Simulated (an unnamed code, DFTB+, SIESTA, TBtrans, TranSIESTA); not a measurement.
## Transport through ethenedithiolate between two Ag chains (relaxed at zero bias, lead layers held)

Aim: how much does the transmission of ethenedithiolate between two Ag chains (relaxed at zero bias, lead layers held) hang on the level of theory? The current runs along the third cell vector; the first and last atoms are layers of the leads.

Method: PBE, numerical atomic orbitals (DZP), PseudoDojo norm-conserving files converted to PSML; other levels are named step by step, in the first sound run; inputs show where later runs differ, in SIESTA 5.4.2, the unnamed code, TranSIESTA 5.4.2, TBtrans 5.4.2 and DFTB+ 25.1.

Most raw output is cut from this account.

## (1) The structure

The cell holds 16 atoms: 10 Ag, 2 S, 2 H and 2 C. Its edges and angles: a = 9.377 Å, b = 9.000 Å, c = 31.924 Å, α = 90.0°, β = 90.0°, γ = 90.0°. Regions: left electrode layer, 3 atoms (3 Ag); scattering region, 10 atoms (4 Ag, 2 S, 2 H and 2 C); right electrode layer, 3 atoms (3 Ag). Vacuum lies along a and b. The structure's axis is c.

## (2) Relaxation with the leads held

The cell was put together by a script, and a conductance hangs on how the channel binds, so the channel relaxes first, in a cell of fixed length. The input lists the atoms that are held; the electrode layers are among them, since they must match the electrode run.

Input file RELAX.fdf:

```
SystemLabel RELAX
NumberOfAtoms 16
NumberOfSpecies 4
%block ChemicalSpeciesLabel
  1 47 Ag
  2 16 S
  3 1 H
  4 6 C
%endblock ChemicalSpeciesLabel
LatticeConstant 1.0 Ang
%block LatticeVectors
  9.377461 0.000000 0.000000
  0.000000 9.000000 0.000000
  0.000000 0.000000 31.923852
%endblock LatticeVectors
AtomicCoordinatesFormat Ang
%block AtomicCoordinatesAndAtomicSpecies
  4.688730 4.500000 1.330000 1
  4.688730 4.500000 3.990000 1
  4.688730 4.500000 6.650000 1
  4.688730 4.500000 9.310000 1
  4.688730 4.500000 11.970000 1
  3.541318 4.500004 14.123380 2
  6.127461 4.500004 15.404293 3
  4.044577 4.500004 15.779510 4
  5.332885 4.500003 16.144342 4
  3.250001 4.500004 16.519560 3
  5.836144 4.500005 17.800473 2
  4.688730 4.500000 19.953852 1
  4.688730 4.500000 22.613852 1
  4.688730 4.500000 25.273852 1
  4.688730 4.500000 27.933852 1
  4.688730 4.500000 30.593852 1
%endblock AtomicCoordinatesAndAtomicSpecies
XC.Functional GGA
XC.Authors PBE
PAO.BasisSize DZP
PAO.EnergyShift 0.01 Ry
PAO.SplitNorm 0.15
Mesh.Cutoff 300 Ry
ElectronicTemperature 800 K
Spin non-polarized
MaxSCFIterations 100
SCF.MustConverge false
SCF.DM.Tolerance 0.0002
SCF.H.Tolerance 0.002 eV
SCF.Mixer.Method Pulay
SCF.Mixer.Weight 0.1
SCF.Mixer.History 10
WriteMullikenPop 1
%block kgrid.MonkhorstPack
  1 0 0 0.0
  0 1 0 0.0
  0 0 3 0.0
%endblock kgrid.MonkhorstPack
MD.TypeOfRun Broyden
MD.Steps 40
MD.MaxForceTol 0.05 eV/Ang
MD.MaxDispl 0.15 Ang
Geometry.Must.Converge false
WriteForces true
WriteMDXmol true
%block Geometry.Constraints
  atom [1 -- 3]
  atom [14 -- 16]
%endblock Geometry.Constraints
```

Started as:

```sh
OMP_NUM_THREADS=1 mpirun -n 2 siesta RELAX.fdf > relax.out
```

The steps of the relaxation:

```
step  energy less that of the first step (eV)
   1                                   0.0000
   2                                  -0.1376
   3                                  -0.2074
   4                                  -0.2234
   5                                  -0.2417
   6                                  -0.2630
   7                                  -0.2688
```

The atoms that moved most (Å):

```
atom      dx     dy      dz  length
  S6  -0.085  0.000  -0.033   0.091
 S11   0.085  0.000   0.033   0.091
  H7   0.043  0.000   0.057   0.071
 H10  -0.043  0.000  -0.057   0.071
  C9   0.013  0.000   0.070   0.071
  C8  -0.013  0.000  -0.070   0.071
 Ag5  -0.009  0.000   0.042   0.043
Ag12   0.009  0.000  -0.042   0.043
```

Numbers from this step:

- free energy: -43105.3349 eV
- Fermi energy: -4.187 eV
- orbitals: 252
- largest force component on a free atom: 0.03663 eV/Å
- geometry steps: 8

The path lists 7 of the run's 8 geometries; the energy of the last one is missing from the table. From the first geometry to the last the energy changes by -0.272 eV.

## (3) The same cell by plane waves

This step: PBE, plane waves with PAW; transmission by layers (unnamed code).

Plane waves have no basis tied to the atoms, so this run checks the orbital bases from outside. It uses PAW potentials and a periodic cell whose end atoms stand for the leads. Level: PBE, plane waves with PAW; transmission by layers.

Input file input.yaml:

```yaml
crystal:
  lattice:
    - [9.377460791, 0.0, 0.0]
    - [0.0, 9.0, 0.0]
    - [0.0, 0.0, 31.9238519973]
  atoms:
    - { symbol: Ag, position: [0.4999999579, 0.5000000001, 0.0416616391] }
    - { symbol: Ag, position: [0.4999999579, 0.5000000001, 0.1249849173] }
    - { symbol: Ag, position: [0.4999999579, 0.5000000001, 0.2083081954] }
    - { symbol: Ag, position: [0.4992041212, 0.4999999999, 0.2919986326] }
    - { symbol: Ag, position: [0.4990141772, 0.5000000464, 0.3762712285] }
    - { symbol: S, position: [0.3685586547, 0.5000004336, 0.4413874505] }
    - { symbol: H, position: [0.6580425895, 0.5000003935, 0.4843085824] }
    - { symbol: C, position: [0.429942324, 0.500000403, 0.4920957769] }
    - { symbol: C, position: [0.5700577232, 0.5000004081, 0.5079042824] }
    - { symbol: H, position: [0.3419576404, 0.5000004277, 0.5156914188] }
    - { symbol: S, position: [0.6314414102, 0.5000005118, 0.5586125432] }
    - { symbol: Ag, position: [0.5009857927, 0.5000000303, 0.6237287769] }
    - { symbol: Ag, position: [0.5007958062, 0.4999999972, 0.7080013666] }
    - { symbol: Ag, position: [0.4999999579, 0.5000000001, 0.7916918048] }
    - { symbol: Ag, position: [0.4999999579, 0.5000000001, 0.875015083] }
    - { symbol: Ag, position: [0.4999999579, 0.5000000001, 0.9583383612] }
kpoints:
  mp_grid: { grid: [1, 1, 3] }
hamiltonian:
  xc: pbe
scf:
  occupations: { method: fermi_dirac, width: 0.05 }
output:
  transmission:
    leads: [[0, 1]]
    e_range: [-2.0, 2.0]
    de: 0.05
    kmesh: [1, 1]
    reduced_basis: true
  write_potential: true
  write_density: true
  volumetric_format: npy
```

Started as:

```sh
dft run input.yaml --threads 2 --pin off --max-ram 4096MiB --backend cpu --events-out ev --progress --plain --runs-dir out
```

Run time: 22 min. Hardware: 2 threads; peak memory 3.5 GiB; 42 min of CPU time.

This step gave:

```
free energy                     : -78228.6873 eV
transmission at the Fermi level : 2.21e-4
```

One spin. Transmission against energy, zero at the Fermi level:

```
energy (eV)  transmission
     -2.000         0.373
     -1.800        1.2e-6
     -1.600             0
     -1.400             0
     -1.200             0
     -1.000        9.3e-5
     -0.800        2.4e-6
     -0.600        4.9e-8
     -0.400        1.3e-5
     -0.200        8.9e-5
      0.000        2.2e-4
      0.200        3.5e-4
      0.400        4.8e-4
      0.600        6.1e-4
      0.800        7.7e-4
      1.000        9.7e-4
      1.200       0.00123
      1.400       0.00155
      1.600       0.00193
      1.800       0.00239
      2.000       0.00291
```

One spin. The open channels of the lead by energy, zero at the Fermi level:

```
energy (eV)  open channels of the lead
      -2.00                          3
      -1.90                          1
      -1.80                          1
      -1.70                          0
      -1.55                          0
      -1.45                          0
      -1.35                          0
      -1.25                          0
      -1.15                          0
      -1.05                          1
      -0.90                          1
      -0.80                          1
      -0.70                          1
      -0.60                          1
      -0.50                          1
      -0.40                          1
      -0.25                          1
      -0.15                          1
      -0.05                          1
       0.00                          1
       0.05                          1
       0.15                          1
       0.25                          1
       0.40                          1
       0.50                          1
       0.60                          1
       0.70                          1
       0.80                          1
       0.90                          1
       1.05                          1
       1.15                          1
       1.25                          1
       1.35                          1
       1.45                          1
       1.55                          1
       1.70                          1
       1.80                          1
       1.90                          1
       2.00                          1
```

The transmission at the Fermi level is 2.2e-4.

## (4) One principal layer of the lead

This step: PBE, numerical atomic orbitals (DZP), PseudoDojo norm-conserving files converted to PSML; periodic bulk run (SIESTA 5.4.2).

System of this step: principal layer of the lead. The cell holds 3 atoms: 3 Ag. Cell: a = 9.377 Å, b = 9.000 Å, c = 7.980 Å, α = 90.0°, β = 90.0°, γ = 90.0°. Vacuum lies along a and b. The structure's axis is c.

The half-infinite leads enter through self-energies, which come from the Hamiltonian of one bulk principal layer. This run also gives the lead's Fermi level, to which the junction is matched.

Input file ELEC.fdf:

```
SystemLabel ELEC
NumberOfAtoms 3
NumberOfSpecies 4
%block ChemicalSpeciesLabel
  1 47 Ag
  2 16 S
  3 1 H
  4 6 C
%endblock ChemicalSpeciesLabel
LatticeConstant 1.0 Ang
%block LatticeVectors
  9.377461 0.000000 0.000000
  0.000000 9.000000 0.000000
  0.000000 0.000000 7.980000
%endblock LatticeVectors
AtomicCoordinatesFormat Ang
%block AtomicCoordinatesAndAtomicSpecies
  4.688730 4.500000 1.330000 1
  4.688730 4.500000 3.990000 1
  4.688730 4.500000 6.650000 1
%endblock AtomicCoordinatesAndAtomicSpecies
XC.Functional GGA
XC.Authors PBE
PAO.BasisSize DZP
PAO.EnergyShift 0.01 Ry
PAO.SplitNorm 0.15
Mesh.Cutoff 300 Ry
ElectronicTemperature 300 K
Spin non-polarized
MaxSCFIterations 200
SCF.MustConverge true
SCF.DM.Tolerance 0.0001
SCF.H.Tolerance 0.001 eV
SCF.Mixer.Method Pulay
SCF.Mixer.Weight 0.1
SCF.Mixer.History 10
WriteMullikenPop 1
%block kgrid.MonkhorstPack
  1 0 0 0.0
  0 1 0 0.0
  0 0 38 0.0
%endblock kgrid.MonkhorstPack
Diag.ParallelOverK true
TS.HS.Save true
TS.DE.Save true
```

Started as:

```sh
OMP_NUM_THREADS=1 mpirun -n 2 siesta ELEC.fdf > dzp.lead.out
```

This step gave:

* free energy: -12644.3608 eV
* Fermi energy: -4.140 eV
* orbitals: 57
* largest coupling past the next principal layer: 0 eV

SIESTA lists orbital radii in bohr. The longest on the lead's atoms, 6.90 bohr, is 3.65 Å, so two such orbitals overlap up to 7.30 Å; the nearest atoms of layers two apart are 10.64 Å apart. The projectors of the pseudopotentials let the Hamiltonian reach a little farther than the overlap.

The open system couples each principal layer to its neighbours alone. The stored Hamiltonian has no element past the next layer.

## (5) The junction at zero bias, case PBE, DZP

This step: PBE, numerical atomic orbitals (DZP), PseudoDojo norm-conserving files converted to PSML; open system by non-equilibrium Green functions (TranSIESTA 5.4.2).

System of this step: ethenedithiolate between two Ag chains as built, then relaxed. The cell holds 16 atoms: 10 Ag, 2 S, 2 H and 2 C. Cell: a = 9.377 Å, b = 9.000 Å, c = 31.924 Å, α = 90.0°, β = 90.0°, γ = 90.0°. Regions: left electrode layer, 3 atoms (3 Ag); scattering region, 10 atoms (4 Ag, 2 S, 2 H and 2 C); right electrode layer, 3 atoms (3 Ag). Vacuum lies along a and b. The structure's axis is c.

The scattering region is made self-consistent with the leads attached; the density comes from a contour in the complex plane, and the charge is free to flow in or out.

Input file DEV.fdf:

```
SystemLabel DEV
NumberOfAtoms 16
NumberOfSpecies 4
%block ChemicalSpeciesLabel
  1 47 Ag
  2 16 S
  3 1 H
  4 6 C
%endblock ChemicalSpeciesLabel
LatticeConstant 1.0 Ang
%block LatticeVectors
  9.377461 0.000000 0.000000
  0.000000 9.000000 0.000000
  0.000000 0.000000 31.923852
%endblock LatticeVectors
AtomicCoordinatesFormat Ang
%block AtomicCoordinatesAndAtomicSpecies
  4.688730 4.500000 1.330000 1
  4.688730 4.500000 3.990000 1
  4.688730 4.500000 6.650000 1
  4.681267 4.500000 9.321721 1
  4.679486 4.500000 12.012027 1
  3.456144 4.500004 14.090788 2
  6.170769 4.500004 15.460996 3
  4.031767 4.500004 15.709593 4
  5.345694 4.500004 16.214261 4
  3.206694 4.500004 16.462857 3
  5.921317 4.500005 17.833064 2
  4.697975 4.500000 19.911825 1
  4.696193 4.500000 22.602131 1
  4.688730 4.500000 25.273852 1
  4.688730 4.500000 27.933852 1
  4.688730 4.500000 30.593852 1
%endblock AtomicCoordinatesAndAtomicSpecies
XC.Functional GGA
XC.Authors PBE
PAO.BasisSize DZP
PAO.EnergyShift 0.01 Ry
PAO.SplitNorm 0.15
Mesh.Cutoff 300 Ry
ElectronicTemperature 300 K
Spin non-polarized
MaxSCFIterations 200
SCF.MustConverge true
SCF.DM.Tolerance 0.002
SCF.H.Tolerance 0.03 eV
TS.SCF.DM.Tolerance 0.0001
TS.SCF.H.Tolerance 2.205e-04 Ry
SCF.Mixer.Method Pulay
SCF.Mixer.Weight 0.1
SCF.Mixer.History 10
WriteMullikenPop 1
%block kgrid.MonkhorstPack
  1 0 0 0.0
  0 1 0 0.0
  0 0 5 0.0
%endblock kgrid.MonkhorstPack
%block TS.Elecs
  Left
  Right
%endblock TS.Elecs
%block TS.Elec.Left
  HS ELEC.TSHS
  DM-init bulk
  chemical-potential Left
  semi-inf-direction -A3
  electrode-position 1
  bulk true
  Eta 0.0001 eV
  Out-of-core true
  tbt.Out-of-core false
%endblock TS.Elec.Left
%block TS.Elec.Right
  HS ELEC.TSHS
  DM-init bulk
  chemical-potential Right
  semi-inf-direction +A3
  electrode-position end -1
  bulk true
  Eta 0.0001 eV
  Out-of-core true
  tbt.Out-of-core false
%endblock TS.Elec.Right
%block TS.ChemPots
  Left
  Right
%endblock TS.ChemPots
%block TS.ChemPot.Left
  mu V/2
  contour.eq
    begin
      C-Left
      T-Left
    end
%endblock TS.ChemPot.Left
%block TS.Contour.C-Left
  part circle
  from -110.0 eV + V/2 to -10 kT + V/2
  points 40
  method g-legendre
%endblock TS.Contour.C-Left
%block TS.Contour.T-Left
  part tail
  from prev to inf
  points 10
  method g-fermi
%endblock TS.Contour.T-Left
%block TS.ChemPot.Right
  mu -V/2
  contour.eq
    begin
      C-Right
      T-Right
    end
%endblock TS.ChemPot.Right
%block TS.Contour.C-Right
  part circle
  from -110.0 eV - V/2 to -10 kT - V/2
  points 40
  method g-legendre
%endblock TS.Contour.C-Right
%block TS.Contour.T-Right
  part tail
  from prev to inf
  points 10
  method g-fermi
%endblock TS.Contour.T-Right
TS.Elecs.Neglect.Principal true
TS.Contours.Eq.Pole 2.5 eV
%block TS.Contours.nEq
  neq
%endblock TS.Contours.nEq
%block TS.Contour.nEq.neq
  part line
  from -|V|/2 - 5 kT to |V|/2 + 5 kT
  delta 0.02 eV
  method mid-rule
%endblock TS.Contour.nEq.neq
SaveElectrostaticPotential true
DM.UseSaveDM true
SolutionMethod transiesta
TS.Voltage 0 eV
TS.SCF.dQ.Converge false
TS.Contours.nEq.Eta 0.005 eV
```

Started as:

```sh
OMP_NUM_THREADS=1 mpirun -n 2 siesta DEV.fdf > dzp.scf0.out
```

Numbers from this step:

| Property | Result |
| --- | --- |
| orbitals | 252 |
| excess charge of the open region | -0.00645 e |

The open region is not held to a fixed charge; it ends 0.0065 electron under neutrality, which is small.

## (6) Transmission at zero bias, case PBE, DZP

This step: PBE, numerical atomic orbitals (DZP), PseudoDojo norm-conserving files converted to PSML; open system by non-equilibrium Green functions (TBtrans 5.4.2).

With the Hamiltonian fixed, the transmission follows on an energy grid along the real axis; no further self-consistency is needed.

Input file TBT.fdf:

```
TS.Voltage 0 eV
%block TBT.k
  1 0 0 0.0
  0 1 0 0.0
  0 0 1 0.0
%endblock TBT.k
%block TBT.Contour.line
  from -2.0125 eV to 2.0125 eV
  delta 0.025 eV
  method mid-rule
%endblock TBT.Contour.line
TBT.T.Bulk true
TBT.DOS.Gf true
TBT.T.Eig 3
TBT.Elecs.Eta 0.0001 eV
TBT.DOS.A true
TBT.Current.Orb true
%include DEV.fdf
```

Started as:

```sh
OMP_NUM_THREADS=1 mpirun -n 2 tbtrans TBT.fdf > dzp.tbt0.out
```

Numbers from this step:

| Quantity | Value |
| --- | --- |
| transmission at the Fermi level | 2.80e-5 |
| open channels of the lead | 0.9997 |
| conductance | 2.88e-5 G₀ |
| thermopower | -55.83 μV/K |

One spin; set to 0 where a lead has no channel. Table of transmission by energy, zero at the Fermi level:

```
energy (eV)  transmission
     -2.000          1.02
     -1.925         0.935
     -1.900         0.837
     -1.800         0.507
     -1.700         0.275
     -1.600        2.3e-5
     -1.500        4.9e-4
     -1.400             0
     -1.300             0
     -1.200             0
     -1.100        3.9e-5
     -1.000        2.2e-4
     -0.900        7.2e-5
     -0.800        8.5e-6
     -0.700        8.4e-7
     -0.600        8.8e-6
     -0.500        1.2e-5
     -0.400        7.1e-6
     -0.300        1.1e-6
     -0.200        9.4e-7
     -0.100        9.9e-6
      0.000        2.8e-5
      0.100        5.4e-5
      0.200        8.5e-5
      0.300        1.2e-4
      0.400        1.6e-4
      0.500        2.0e-4
      0.600        2.4e-4
      0.700        2.9e-4
      0.800        3.4e-4
      0.900        3.9e-4
      1.000        4.4e-4
      1.100        5.0e-4
      1.200        5.6e-4
      1.300        6.2e-4
      1.400        6.9e-4
      1.500        7.7e-4
      1.600        8.5e-4
      1.700        9.4e-4
      1.800       0.00103
      1.900       0.00114
      2.000       0.00125
```

Mulliken DOS an atom, one spin over height of the atomic layer and energy from the Fermi level.

log10 of the mean of each cell in states/eV. Values, 12 rows by 8 columns:
```
-1.2 -1.0 -1.7 -2.6 -2.6 -1.7 -1.0 -1.2
-1.3 -0.9 -1.7 -2.6 -2.6 -1.7 -0.9 -1.3
-1.4 -0.9 -1.6 -2.5 -2.5 -1.6 -0.9 -1.4
-1.3 -0.8 -1.5 -2.5 -2.5 -1.5 -0.8 -1.3
-1.1 -0.8 -1.4 -2.4 -2.4 -1.4 -0.8 -1.1
-0.7 -0.7 -1.3 -2.3 -2.3 -1.3 -0.7 -0.7
-0.4 -0.7 -1.2 -2.2 -2.2 -1.2 -0.7 -0.4
-0.2 -0.9 -1.1 -2.2 -2.2 -1.1 -0.9 -0.2
-0.3 -1.3 -1.1 -2.3 -2.3 -1.1 -1.3 -0.3
-1.3 -2.2 -1.8 -3.0 -3.0 -1.8 -2.2 -1.3
-0.3 -1.1 -1.1 -2.1 -2.1 -1.1 -1.1 -0.3
 1.4 -0.2 -0.2 -1.2 -1.2 -0.2 -0.2  1.4
```
Columns: height of the atomic layer (Å) from 9.32 to 22.6 (not evenly spaced); rows upwards: energy from the Fermi level (eV) from -2 to 2.

One spin. Open channels of the lead against energy, zero at the Fermi level:

energy (eV), open channels of the lead and a bar:
```
   -2.000       3.00 ##############################
   -1.800       3.00 ##############################
   -1.600       1.00 ##########
   -1.400       0.00 
   -1.200       0.00 
   -1.000       1.00 ##########
   -0.800       1.00 ##########
   -0.600       1.00 ##########
   -0.400       1.00 ##########
   -0.200       1.00 ##########
    0.000       1.00 ##########
    0.200       1.00 ##########
    0.400       1.00 ##########
    0.600       1.00 ##########
    0.800       1.00 ##########
    1.000       1.00 ##########
    1.200       1.00 ##########
    1.400       1.00 ##########
    1.600       1.00 ##########
    1.800       1.00 ##########
    2.000       1.00 ##########
```

Table of eigenchannel transmission by energy, zero at the Fermi level:

```
energy (eV)  channel 1  channel 2  channel 3
     -2.000      0.989     0.0281     4.8e-4
     -1.800      0.473     0.0330     6.7e-4
     -1.600     2.3e-5     6.4e-7     5.2e-8
     -1.400     3.3e-7    3.1e-11    9.8e-12
     -1.200    4.8e-10    1.7e-12    5.5e-13
     -1.000     2.2e-4    4.7e-13    2.9e-13
     -0.800     8.5e-6    3.0e-12    9.3e-14
     -0.600     8.8e-6    1.0e-12    4.9e-14
     -0.400     7.1e-6    6.0e-13    4.3e-14
     -0.200     9.4e-7    2.4e-12    8.3e-14
      0.000     2.8e-5     1.4e-9    4.4e-14
      0.200     8.5e-5    3.4e-14    8.8e-15
      0.400     1.6e-4    6.8e-15    3.1e-15
      0.600     2.4e-4    2.8e-15    1.5e-15
      0.800     3.4e-4    1.6e-15    8.9e-16
      1.000     4.4e-4    1.2e-15    6.3e-16
      1.200     5.6e-4    1.1e-15    5.1e-16
      1.400     6.9e-4    1.3e-15    4.7e-16
      1.600     8.5e-4    1.8e-15    4.9e-16
      1.800    0.00103    2.9e-15    5.9e-16
      2.000    0.00125    5.8e-15    8.0e-16
```

The conductance is 2.9e-5 G0. At the Fermi level one eigenchannel carries it, with T = 2.8e-5. The thermopower is negative, since T(E) rises through the Fermi level. By hand: With G0 = 2e²/h = 77.48 µS, G = 2.9e-5 × 77.48 µS = 0.00223 µS, a resistance of 448 MΩ. Mott's formula S = −(π²k²T/3e) d ln T/dE has the factor 7.33 µV/K × eV at 300 K; T(−0.05 eV) = 1.79e-5 and T(+0.05 eV) = 4.00e-5 give a slope of 8.06 per eV and S ≈ -59.0 µV/K, against -55.8 from the full integral.

## (7) Self-consistent junction, 0 V, case basis SZ

This step: PBE, numerical atomic orbitals (SZ), PseudoDojo norm-conserving files converted to PSML; open system by non-equilibrium Green functions (TranSIESTA 5.4.2).

Changed here: basis SZ. A smaller basis is cheaper as a rule and a larger one more complete; the conductance shows what that is worth. The electrode was run again at this level first.

Changes to DEV.fdf since step 5:

```diff
@@ -36,3 +36,3 @@
 XC.Authors PBE
-PAO.BasisSize DZP
+PAO.BasisSize SZ
 PAO.EnergyShift 0.01 Ry
```

Started as:

```sh
OMP_NUM_THREADS=1 mpirun -n 2 siesta DEV.fdf > szp.scf0.out
```

This step gave:

```yaml
orbitals: 118
excess_charge_of_the_open_region: 0.147 e
```

The open region is not held to a fixed charge; it ends 0.15 electron over neutrality, which is much: levels can be shifted. The largest force on an atom between the electrode layers and over 3 Å from them is 3.8 eV/Å.

(Part 1 of 2 ends here.)

[Logs are printed without paths, hosts, clocks, repeated set-up lines and the standing remarks that a program may print on its own settings, such as how far it seeks lower states.]

[Hosts, paths, dates, database ids (printed as entryN), source tags and the programs' standing remarks are cut or masked in the printed files.]
